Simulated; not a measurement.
**Fe(100) / 3 layers LiF / Fe(100): current against voltage**

Aim: the current through Fe(100) / 3 layers LiF / Fe(100) against voltage, with the density solved under bias.

Calculated with an electronic-structure code; plane-wave DFT, PBE+D3(BJ), PAW files, collinear spin; relaxation of a short slab with its lowest layers held; PAW set soft_1, in the first sound run; inputs show where later runs differ.

## Step 1: Set-up

The cell holds 14 atoms: 8 Fe, 3 F and 3 Li. Its edges and angles: a = 2.866 Å, b = 2.866 Å, c = 33.398 Å, α = 90.0°, β = 90.0°, γ = 90.0°. It derives from LiF and Fe. Vacuum lies along c.

## Step 2: Relaxing the junction's middle

The distances at the junction aren't known in advance. A short slab of four layers a side finds them cheaply; its lowest layers are held. D3(BJ) dispersion is added in case the barrier binds weakly; it also acts between the metal's atoms, where it tends to overbind.

The input, input.yaml:

```yaml
crystal:
  lattice:
    - [2.8665, 0.0, 0.0]
    - [0.0, 2.8665, 0.0]
    - [0.0, 0.0, 33.3978480599]
  atoms:
    - { symbol: Fe, position: [0.5, 0.5, 0.1796522934], spin: 3.0 }
    - { symbol: Fe, position: [0.0, 0.0, 0.222566735], spin: 3.0 }
    - { symbol: Fe, position: [0.5, 0.5, 0.2654811766], spin: 3.0 }
    - { symbol: Fe, position: [0.0, 0.0, 0.3083956182], spin: 3.0 }
    - { symbol: F, position: [0.0, 0.0, 0.3952275601] }
    - { symbol: Li, position: [0.5, 0.5, 0.3952275601] }
    - { symbol: F, position: [0.5, 0.5, 0.4550869266] }
    - { symbol: Li, position: [0.0, 0.0, 0.4550869266] }
    - { symbol: F, position: [0.0, 0.0, 0.5149462932] }
    - { symbol: Li, position: [0.5, 0.5, 0.5149462932] }
    - { symbol: Fe, position: [0.0, 0.0, 0.601778235], spin: 3.0 }
    - { symbol: Fe, position: [0.5, 0.5, 0.6446926766], spin: 3.0 }
    - { symbol: Fe, position: [0.0, 0.0, 0.6876071182], spin: 3.0 }
    - { symbol: Fe, position: [0.5, 0.5, 0.7305215598], spin: 3.0 }
magnetization:
  spin_polarized: true
kpoints:
  mp_grid: { grid: [9, 9, 1] }
hamiltonian:
  xc: pbe
  dispersion: d3bj
  pseudopotentials: { kind: paw, paw: { folder: soft_1 } }
scf:
  occupations: { method: fermi_dirac, width: 0.1 }
relax:
  f_tol: 0.03
  max_steps: 80
  constraints: [{ sites: [0, 1] }]
output:
  write_potential: true
  write_density: true
  volumetric_format: npy
```

Run with:

```bash
$ dft run input.yaml --threads 4 --pin off --max-ram 15360MiB --backend cpu --events-out ev --progress --plain --runs-dir out
```

Numbers of over 12 decimals in the logs are rounded to 6 here.

The log of the run:

```text
Warning: crystal.symmetry: narrowed to the stabiliser of the relax constraints — unitary ops 16 → 8; lowered at sites 0, 1, 12, 13 (the operations that carried what is held of a site onto what its image site leaves free; the constrained walk keeps no symmetry that its constraints do not admit)
Engine: dft, aarch64-unknown-linux-gnu
Pseudopotentials: kind: paw
Pseudopotential: Fe, paw, valence charge 16, recommended cutoff 420 eV (normal), soft_1/Fe.paw
Pseudopotential: F, paw, valence charge 7, recommended cutoff 420 eV (normal), soft_1/F.paw
Pseudopotential: Li, paw, valence charge 3, recommended cutoff 420 eV (normal), soft_1/Li.paw
Functional definition: PBE
  parameter kappa = 0.804
  parameter beta = 0.066725
  exchange = pbe_x(kappa = kappa, mu = beta*pi^2/3)
  correlation = pbe_c(beta = beta)
Crystal: 14 atoms, lattice volume = 274.424 Å³
Basis set: ecut = 420 eV, 5347 PW (Γ), exchange–correlation on 40×40×450 points (8 copies of the dense FFT grid, shifted against one another)
Bands: 110, of which v1, the nominal top of the filled ones, is band 79 counted from 1 (78 counted from 0)
Symmetry: 8 space group operations
k-points: 15 of 81
Non-local potential: Fe, projectors of the file, l = 0: 3, l = 1: 2, l = 2: 3, l = 3: 1
Non-local potential: F, projectors of the file, l = 0: 2, l = 1: 2, l = 2: 1
Non-local potential: Li, projectors of the file, l = 0: 3, l = 1: 2, l = 2: 1
PAW form: soft (Blöchl's): semilocal exchange-correlation on the pseudo side does not see the compensation charge
PAW one-centre angular grid: Fe, 590 points (default); XC on 64 Gauss nodes
PAW one-centre angular grid: F, 110 points (default); XC on 64 Gauss nodes
PAW one-centre angular grid: Li, 110 points (default); XC on 96 Gauss nodes
Initial density: superposition of atomic densities (neutral atoms: chi_scale 0, normalization atom)
Starting moments: Σ|m| = 24 μB on 8 of 14 sites
Initial wavefunctions: pseudopotential atomic-orbital guess
Functional: x = pbe(κ = 0.804, μ = 0.219515), c = pbe(β = 0.066725)
SCF iter   1: F=—  HF=-38890.230941 eV  |F-HF|=—  |Δ(HF+E_count)|=         —  Δρ=4.41e-2 (↑2.95e-2 ↓4.41e-2)  dr2=2.32e1  dr2_m=9.94e-1  M=22.983 μB ∫|m|=23.270 μB  β_m=0.30  ethr=3.10e-3  ⟨swp⟩=7.8  Hψ=14394  notcnv=0  defer=148
Mixer restart at iter 1: flushing history
preconditioner: auto → LDOS  [metal: Δε(μ)=0.015 eV  Ē_g=8.335 eV  σ=0.100 eV  W_gap=0.04  n_scr=78 (ndim 8)  ℏωp=20.3 eV  f_vac=0.354  D(μ)=10.06/eV (n_scr^D=86)]
spin=Collinear: LDOS preconditioning applied to the charge; magnetization (m = ρ↑ − ρ↓) channel mixes plain (no charge-response kernel on spin).
SCF iter   2: F=—  HF=-38886.779336 eV  |F-HF|=—  |Δ(HF+E_count)|=    3.45e0  Δρ=2.25e-2 (↑1.51e-2 ↓2.25e-2)  dr2=5.08e0  dr2_m=5.74e-1  M=22.984 μB ∫|m|=23.429 μB  β_m=0.39  ethr=3.10e-3  ⟨swp⟩=2.4  Hψ=5771  notcnv=0  defer=331
SCF iter   3: F=—  HF=-38888.755213 eV  |F-HF|=—  |Δ(HF+E_count)|=    1.98e0  Δρ=1.07e-2 (↑6.37e-3 ↓1.07e-2)  dr2=3.81e-1  dr2_m=1.29e-1  M=22.714 μB ∫|m|=23.356 μB  β_m=0.45  ethr=3.10e-3  ⟨swp⟩=2.4  Hψ=5354  notcnv=0  defer=337
SCF iter   4: F=—  HF=-38889.692345 eV  |F-HF|=—  |Δ(HF+E_count)|=   9.37e-1  Δρ=4.49e-3 (↑3.99e-3 ↓4.49e-3)  dr2=5.30e-2  dr2_m=3.02e-2  M=22.456 μB ∫|m|=23.257 μB  β_m=0.69  ethr=2.41e-4  ⟨swp⟩=2.3  Hψ=5493  notcnv=0  defer=336
SCF iter   5: F=—  HF=-38890.049300 eV  |F-HF|=—  |Δ(HF+E_count)|=         —  Δρ=3.80e-3 (↑3.51e-3 ↓3.80e-3)  dr2=1.99e-2  dr2_m=2.94e-2  M=22.108 μB ∫|m|=23.029 μB  β_m=0.69  ethr=3.35e-5  ⟨swp⟩=2.2  Hψ=5856  notcnv=0  defer=336
SCF iter   6: F=—  HF=-38890.058322 eV  |F-HF|=—  |Δ(HF+E_count)|=   9.02e-3  Δρ=1.41e-3 (↑1.19e-3 ↓1.41e-3)  dr2=3.13e-3  dr2_m=3.06e-3  M=22.058 μB ∫|m|=23.008 μB  β_m=0.81  ethr=1.26e-5  ⟨swp⟩=2.0  Hψ=4862  notcnv=0  defer=336
SCF iter   7: F=—  HF=-38890.059514 eV  |F-HF|=—  |Δ(HF+E_count)|=   1.19e-3  Δρ=1.27e-3 (↑1.27e-3 ↓8.79e-4)  dr2=6.15e-3  dr2_m=9.89e-4  M=22.054 μB ∫|m|=22.994 μB  β_m=0.65  ethr=1.98e-6  ⟨swp⟩=2.8  Hψ=5927  notcnv=0  defer=338
SCF iter   8: F=—  HF=-38890.057547 eV  |F-HF|=—  |Δ(HF+E_count)|=   1.97e-3  Δρ=2.29e-4 (↑2.29e-4 ↓2.23e-4)  dr2=2.07e-4  dr2_m=5.64e-5  M=22.057 μB ∫|m|=22.997 μB  β_m=0.60  ethr=1.98e-6  ⟨swp⟩=2.2  Hψ=5003  notcnv=0  defer=338
SCF iter   9: F=—  HF=-38890.057508 eV  |F-HF|=—  |Δ(HF+E_count)|=   3.90e-5  Δρ=7.41e-5 (↑7.41e-5 ↓7.01e-5)  dr2=2.00e-5  dr2_m=6.17e-6  M=22.055 μB ∫|m|=22.995 μB  β_m=0.69  ethr=1.31e-7  ⟨swp⟩=2.8  Hψ=4770  notcnv=0  defer=336
SCF iter  10: F=—  HF=-38890.057524 eV  |F-HF|=—  |Δ(HF+E_count)|=   1.67e-5  Δρ=3.26e-5 (↑2.12e-5 ↓3.26e-5)  dr2=5.05e-6  dr2_m=7.19e-7  M=22.056 μB ∫|m|=22.995 μB  β_m=0.65  ethr=1.27e-8  ⟨swp⟩=2.4  Hψ=5810  notcnv=0  defer=336
SCF iter  11: F=-38890.057522 eV  HF=-38890.057526 eV  |F-HF|=3.68e-6  |Δ(HF+E_count)|=   1.06e-6  Δρ=2.19e-5 (↑1.71e-5 ↓2.19e-5)  dr2=4.17e-6  dr2_m=3.17e-7  M=22.057 μB ∫|m|=22.995 μB  ethr=3.20e-9  ⟨swp⟩=8.7  Hψ=23897  notcnv=0
WARN: dispersion: an atom stands within reach of a switch of its C6 between two reference coordination numbers of its element: through that C6 alone, e_disp changes by 0.025 eV or more while the distances to its neighbours run over a stretch of 0.05 Å that contains this geometry (sites counted from 0 in the run's list of atoms or, in a supercell that it derives, in that cell's: here a list of 14) — site 0 (Fe): coordination number 5.412 (about 4.92 to 5.90 with every neighbour 0.05 Å farther or nearer), switch near 5.393 between the references 9.138 (weight 0.76) and 1.648 (weight 0.24), e_disp changing by some 0.15 eV; [rest of the remark cut]
SCF 1 converged in 11 iterations: F = -38890.057522 eV  dr2 = 4.17e-6
  greatest PAW one-centre occupation: 1.001 electrons in one spin orbital (limit 2), on the Fe atom at site 10 (counted from 0), in its partial waves of l = 1
relax step   1: F+E_penalty+E_count = -38890.05752187 eV  Δ(F+E_penalty+E_count) = +0.000e0 eV  max|allowed force component| = 4.685e0 eV/Å  Δτ_max = 0.0000 Å  (11 SCF iters, dr2 threshold 2.25e-5 eV, accepted)
Initial density: handed on by an earlier stage of this run
Starting moments: Σ|m| = 24 μB on 8 of 14 sites; this step starts from the density that it was given
Initial wavefunctions: those handed on with the density
iter 1 solved again at ethr=5.89e-4 eV; its pass at ethr=3.10e-3 eV (dr2=9.30e-1 eV) is discarded
SCF iter   1: F=—  HF=-38890.085828 eV  |F-HF|=—  |Δ(HF+E_count)|=         —  Δρ=1.06e-2 (↑7.93e-3 ↓1.06e-2)  dr2=9.21e-1  dr2_m=1.66e-1  M=22.189 μB ∫|m|=23.153 μB  β_m=0.30  ethr=5.89e-4  ⟨swp⟩=1.2  Hψ=13316  notcnv=0  defer=311
[...]
relax step  22: F+E_penalty+E_count = -38890.55987959 eV  Δ(F+E_penalty+E_count) = -1.818e-4 eV  max|allowed force component| = 2.957e-2 eV/Å  Δτ_max = 0.0037 Å  (5 SCF iters, dr2 threshold 8.04e-6 eV, accepted)
iter 1 solved again at ethr=2.85e-10 eV; its pass at ethr=3.10e-3 eV (dr2=4.50e-7 eV) is discarded
SCF iter   1: F=—  HF=-38890.559881 eV  |F-HF|=—  |Δ(HF+E_count)|=         —  Δρ=1.38e-5 (↑1.38e-5 ↓8.31e-6)  dr2=4.50e-7  dr2_m=2.05e-7  M=21.738 μB ∫|m|=22.700 μB  β_m=0.65  ethr=2.85e-10  ⟨swp⟩=1.0  Hψ=7861  notcnv=0  defer=343
preconditioner: auto → LDOS  [metal: Δε(μ)=0.011 eV  Ē_g=9.227 eV  σ=0.100 eV  W_gap=0.03  n_scr=20 (ndim 8)  ℏωp=21.0 eV  f_vac=0.402  D(μ)=10.70/eV (n_scr^D=88)]
spin=Collinear: LDOS preconditioning applied to the charge; magnetization (m = ρ↑ − ρ↓) channel mixes plain (no charge-response kernel on spin).
SCF iter   2: F=—  HF=-38890.559881 eV  |F-HF|=—  |Δ(HF+E_count)|=   1.52e-8  Δρ=8.72e-6 (↑8.72e-6 ↓6.46e-6)  dr2=3.47e-7  dr2_m=5.16e-8  M=21.738 μB ∫|m|=22.700 μB  β_m=0.39  ethr=2.85e-10  ⟨swp⟩=2.0  Hψ=5609  notcnv=0  defer=343
SCF iter   3: F=—  HF=-38890.559881 eV  |F-HF|=—  |Δ(HF+E_count)|=   8.03e-8  Δρ=4.52e-6 (↑4.52e-6 ↓4.31e-6)  dr2=1.65e-8  dr2_m=4.49e-8  M=21.738 μB ∫|m|=22.700 μB  β_m=0.62  ethr=2.20e-10  ⟨swp⟩=2.0  Hψ=5140  notcnv=0  defer=343
SCF iter   4: F=-38890.559881 eV  HF=-38890.559881 eV  |F-HF|=3.31e-8  |Δ(HF+E_count)|=   5.46e-8  Δρ=2.86e-6 (↑1.09e-6 ↓2.86e-6)  dr2=3.59e-8  dr2_m=3.32e-9  M=21.738 μB ∫|m|=22.700 μB  ethr=1.04e-11  ⟨swp⟩=6.9  Hψ=19526  notcnv=0
WARN: dispersion: an atom stands within reach of a switch of its C6 between two reference coordination numbers of its element: through that C6 alone, e_disp changes by 0.025 eV or more while the distances to its neighbours run over a stretch of 0.05 Å that contains this geometry (sites counted from 0 in the run's list of atoms or, in a supercell that it derives, in that cell's: here a list of 14) — site 0 (Fe): coordination number 5.334 (about 4.85 to 5.81 with every neighbour 0.05 Å farther or nearer), switch near 5.393 between the references 1.648 (weight 0.97) and 9.138 (weight 0.03), e_disp changing by some 0.15 eV; [rest of the remark cut]
SCF 23 converged in 4 iterations: F = -38890.559881 eV  dr2 = 3.59e-8
relax step  23: F+E_penalty+E_count = -38890.55988054 eV  Δ(F+E_penalty+E_count) = -9.502e-7 eV  max|allowed force component| = 2.970e-2 eV/Å  Δτ_max = 0.0000 Å  (4 SCF iters, accepted)
NSCF: frozen V_eff on 15 k-points
the band table was solved once a step of the walk had ended and its energy, with any forces and stress, was formed, with the checks that follow a solve (17185 applications of the Hamiltonian). They found nothing against the state; the energy, forces and stress were not computed again (output.eigenvalues in the input reference)
WARN: The output density's exchange-correlation potential varies sharply where the density is thin. Do not read a vacuum level from v_tot or v_xc, or from such a field of the output density. On a cell that repeats whose density bears no net charge and no dipole along the vacuum's axis use v_es (v_loc + v_h of the components); under efield.dipole_correction with no amplitude use v_es + v_field, which holds any externa [...]
an SCF from antiferromagnetic starting moments (-3.03, -3.00, -3.00, -3.00, 0.00, 0.00, 0.00, 0.00, 0.00, 0.00, 3.00, 3.00, 3.00, 3.03 Bohr magnetons, atom by atom) was not made, so that it is not known whether that order lies lower: the deck asks for what bars it, or types moments that do (magnetization.spin_polarized, in the input reference, names some of the keys), or the run goes by scf.lower_state_search: light, the default, which as a rule tries one only behind a close that has lost an order of both signs, or on which an open d or half-filled 4f shell of a PAW file has lost a moment that was set nearer to Hund's than to what is left; [rest of the remark cut]
SCF converged after 4 iterations
Magnetization: 21.7375 μB (89.8688 up, 68.1312 down)
Absolute magnetization: 22.7008 μB (∫|ρ↑−ρ↓|, with the PAW one-centre terms)
Spin contamination: 0.4174 ħ² per cell (⟨S²⟩ above its minimum at these occupations)
Per-site moments (μB) at R_I (Å): [(2.961592, 1.024016), (2.524915, 1.024016), (2.419290, 0.996819), (2.820406, 0.951650), (0.023513, 0.815679), (-0.00199446, 0.832474), (0.000875652, 0.832474), (0.00109334, 0.814968), (0.023530, 0.814968), (-0.00209028, 0.835389), (2.819894, 0.950577), (2.415369, 0.997975), (2.522887, 1.026230), (2.967354, 1.026230)]
Free energy (F): -38890.559881 eV
Harris-Foulkes:  -38890.559881 eV  (|F-HF|=3.31e-8)
Internal energy: -38890.213596 eV  (E = F + TS)
E sigma→0 (E₀):  -38890.386738 eV
Entropy (-TS):   -0.346284 eV (-24.735 meV/atom)
Fermi energy:    5.571341 eV
--- Per-component energies (eV) ---
  E_band       = -3741.272814
  E_kinetic    = 3272.820595
  E_local      = -258676.640236  (includes V_loc(G=0)·N_el)
  E_nonlocal   = 2541.302160
  E_hartree    = 126736.281338
  E_xc         = -1134.782263
  E_vxc        = -1456.497653  (∫ρ·V_xc dr)
  E_paw        = -11756.629405  (= ΣΔE_a)
  E_vpaw       = -2894.792846  (= ΣTr[D̂ρ^β])
  E_aug_tail   = -0.005325  (compensation charges beyond the density's cutoff)
  E_ewald      = 100130.771007
  E_disp       = -3.331466  (pairwise vdW)
  E_smearing   = -0.346284  (= −TS)
  E_closure    = -0.000000  (closes the sum)
  Σ components = -38890.559881   (vs F -38890.559881, Δ=0.00e0)
--- Forces (eV/Å), atoms counted from 1 ---
  atom   1  Fe     0.00000000     0.00000000    -0.25962605
  atom   2  Fe    -0.00000000     0.00000000     0.26654809
  atom   3  Fe    -0.00000000     0.00000000    -0.00077623
  atom   4  Fe    -0.00000000     0.00000000    -0.00475825
  atom   5  F      0.00000000     0.00000000     0.00992743
  atom   6  Li     0.00000000     0.00000000    -0.01537729
  atom   7  F      0.00000000     0.00000000     0.00094158
  atom   8  Li    -0.00000000     0.00000000     0.00168836
  atom   9  F      0.00000000     0.00000000     0.00150953
  atom  10  Li     0.00000000     0.00000000    -0.00434955
  atom  11  Fe    -0.00000000     0.00000000     0.01388246
  atom  12  Fe    -0.00000000     0.00000000    -0.02969980
  atom  13  Fe     0.00000000     0.00000000    -0.00836436
  atom  14  Fe     0.00000000     0.00000000     0.02826329
  max |Σ_I F_I| component: 1.91e-4 eV/Å
--- Band table (eV; the first three rows and the last of 30) ---
  k-point 0 ↑: bands = [... 75 lower, 3.7905, 3.7905, 3.8049, 3.8049, 3.9829, 3.9878, 4.3339, 4.3502, ... 27 higher]
  k-point 1 ↑: bands = [... 75 lower, 3.8761, 3.8906, 4.0501, 4.0547, 4.0678, 4.0832, 4.3286, 4.3352, ... 27 higher]
  k-point 2 ↑: bands = [... 75 lower, 3.9644, 3.9790, 4.1148, 4.1259, 4.2098, 4.2378, 4.2918, 4.3049, ... 27 higher]
  k-point 14 ↓: bands = [... 75 lower, 7.0471, 7.0608, 7.4112, 7.4148, 7.4332, 7.4353, 7.5009, 7.5138, ... 27 higher]
--- Relaxed structure (23 steps of the walk, 19 accepted, 0 SCFs on fresh bases) ---
  F+E_penalty+E_count = -38890.55988054 eV   max|allowed force component| = 2.970e-2 eV/Å
  atoms:
    - { symbol: Fe, position: [0.500000, 0.500000, 0.179652] }
    - { symbol: Fe, position: [0.0, 0.0, 0.222567] }
    - { symbol: Fe, position: [0.500000, 0.500000, 0.267438] }
    - { symbol: Fe, position: [0, 0.0, 0.306835] }
    - { symbol: F, position: [0, 0.0, 0.375912] }
    - { symbol: Li, position: [0.500000, 0.500000, 0.374685] }
    - { symbol: F, position: [0.500000, 0.500000, 0.435111] }
    - { symbol: Li, position: [0, 0.0, 0.435119] }
    - { symbol: F, position: [0, 0.0, 0.494275] }
    - { symbol: Li, position: [0.500000, 0.500000, 0.495749] }
    - { symbol: Fe, position: [0, 0.0, 0.563275] }
    - { symbol: Fe, position: [0.500000, 0.500000, 0.602825] }
    - { symbol: Fe, position: [0, 0.0, 0.647102] }
    - { symbol: Fe, position: [0.500000, 0.500000, 0.690294] }
```

Elapsed: 13 min, on 4 threads of Arm Neoverse V1, shared host; peak memory 1.3 GiB; 50 min of CPU time.

Relaxation path (22 of 23):

```
step  energy less that of the first step (eV)  largest force component (eV/Å)
   1                                   0.0000                          4.6845
   2                                  -0.0329                          1.2668
   3                                  -0.0632                          1.2258
   4                                  -0.2191                          0.9114
   5                                  -0.1880                          0.2793
   6                                  -0.2962                          0.5616
   7                                  -0.1866                          0.1620
   8                                  -0.1812                          1.1000
   9                                  -0.3063                          0.1225
  10                                  -0.3198                          0.2514
  11                                  -0.3351                          0.4967
  13                                  -0.3911                          0.5653
  14                                  -0.4180                          0.4367
  15                                  -0.4519                          0.2981
  16                                  -0.4802                          0.1545
  17                                  -0.4955                          0.1904
  18                                  -0.4990                          0.1779
  19                                  -0.5010                          0.1198
  20                                  -0.4988                          0.5009
  21                                  -0.5022                          0.1331
  22                                  -0.5024                          0.0296
  23                                  -0.5024                          0.0297
```

Relaxation steps 5, 7, 8, 20 were tried and not accepted.

The atoms that moved most (Å):

```
atom     dx     dy      dz  length
Fe12  0.000  0.000  -1.398   1.398
Fe13  0.000  0.000  -1.353   1.353
Fe14  0.000  0.000  -1.344   1.344
Fe11  0.000  0.000  -1.286   1.286
  F9  0.000  0.000  -0.690   0.690
 Li6  0.000  0.000  -0.686   0.686
  F7  0.000  0.000  -0.667   0.667
 Li8  0.000  0.000  -0.667   0.667
```

This step gave:

```
free energy             : -38890.5599 eV
energy at zero smearing : -38890.3867 eV
Fermi energy            : 5.571 eV
magnetization           : 21.74 μB
absolute magnetization  : 22.70 μB
```

One spacing between layers goes from 2.90 Å at the start to 2.26 Å. The largest force component on a free atom ends at 0.030 eV/Å, under the tolerance of 0.03, after 23 steps.

(Continued in part 2 of 3.)

[Logs are printed without paths, hosts, clocks, repeated set-up lines and the standing remarks that a program may print on its own settings, such as how far it seeks lower states.]

[Hosts, paths, dates, database ids (printed as entryN), source tags and the programs' standing remarks are cut or masked in the printed files.]
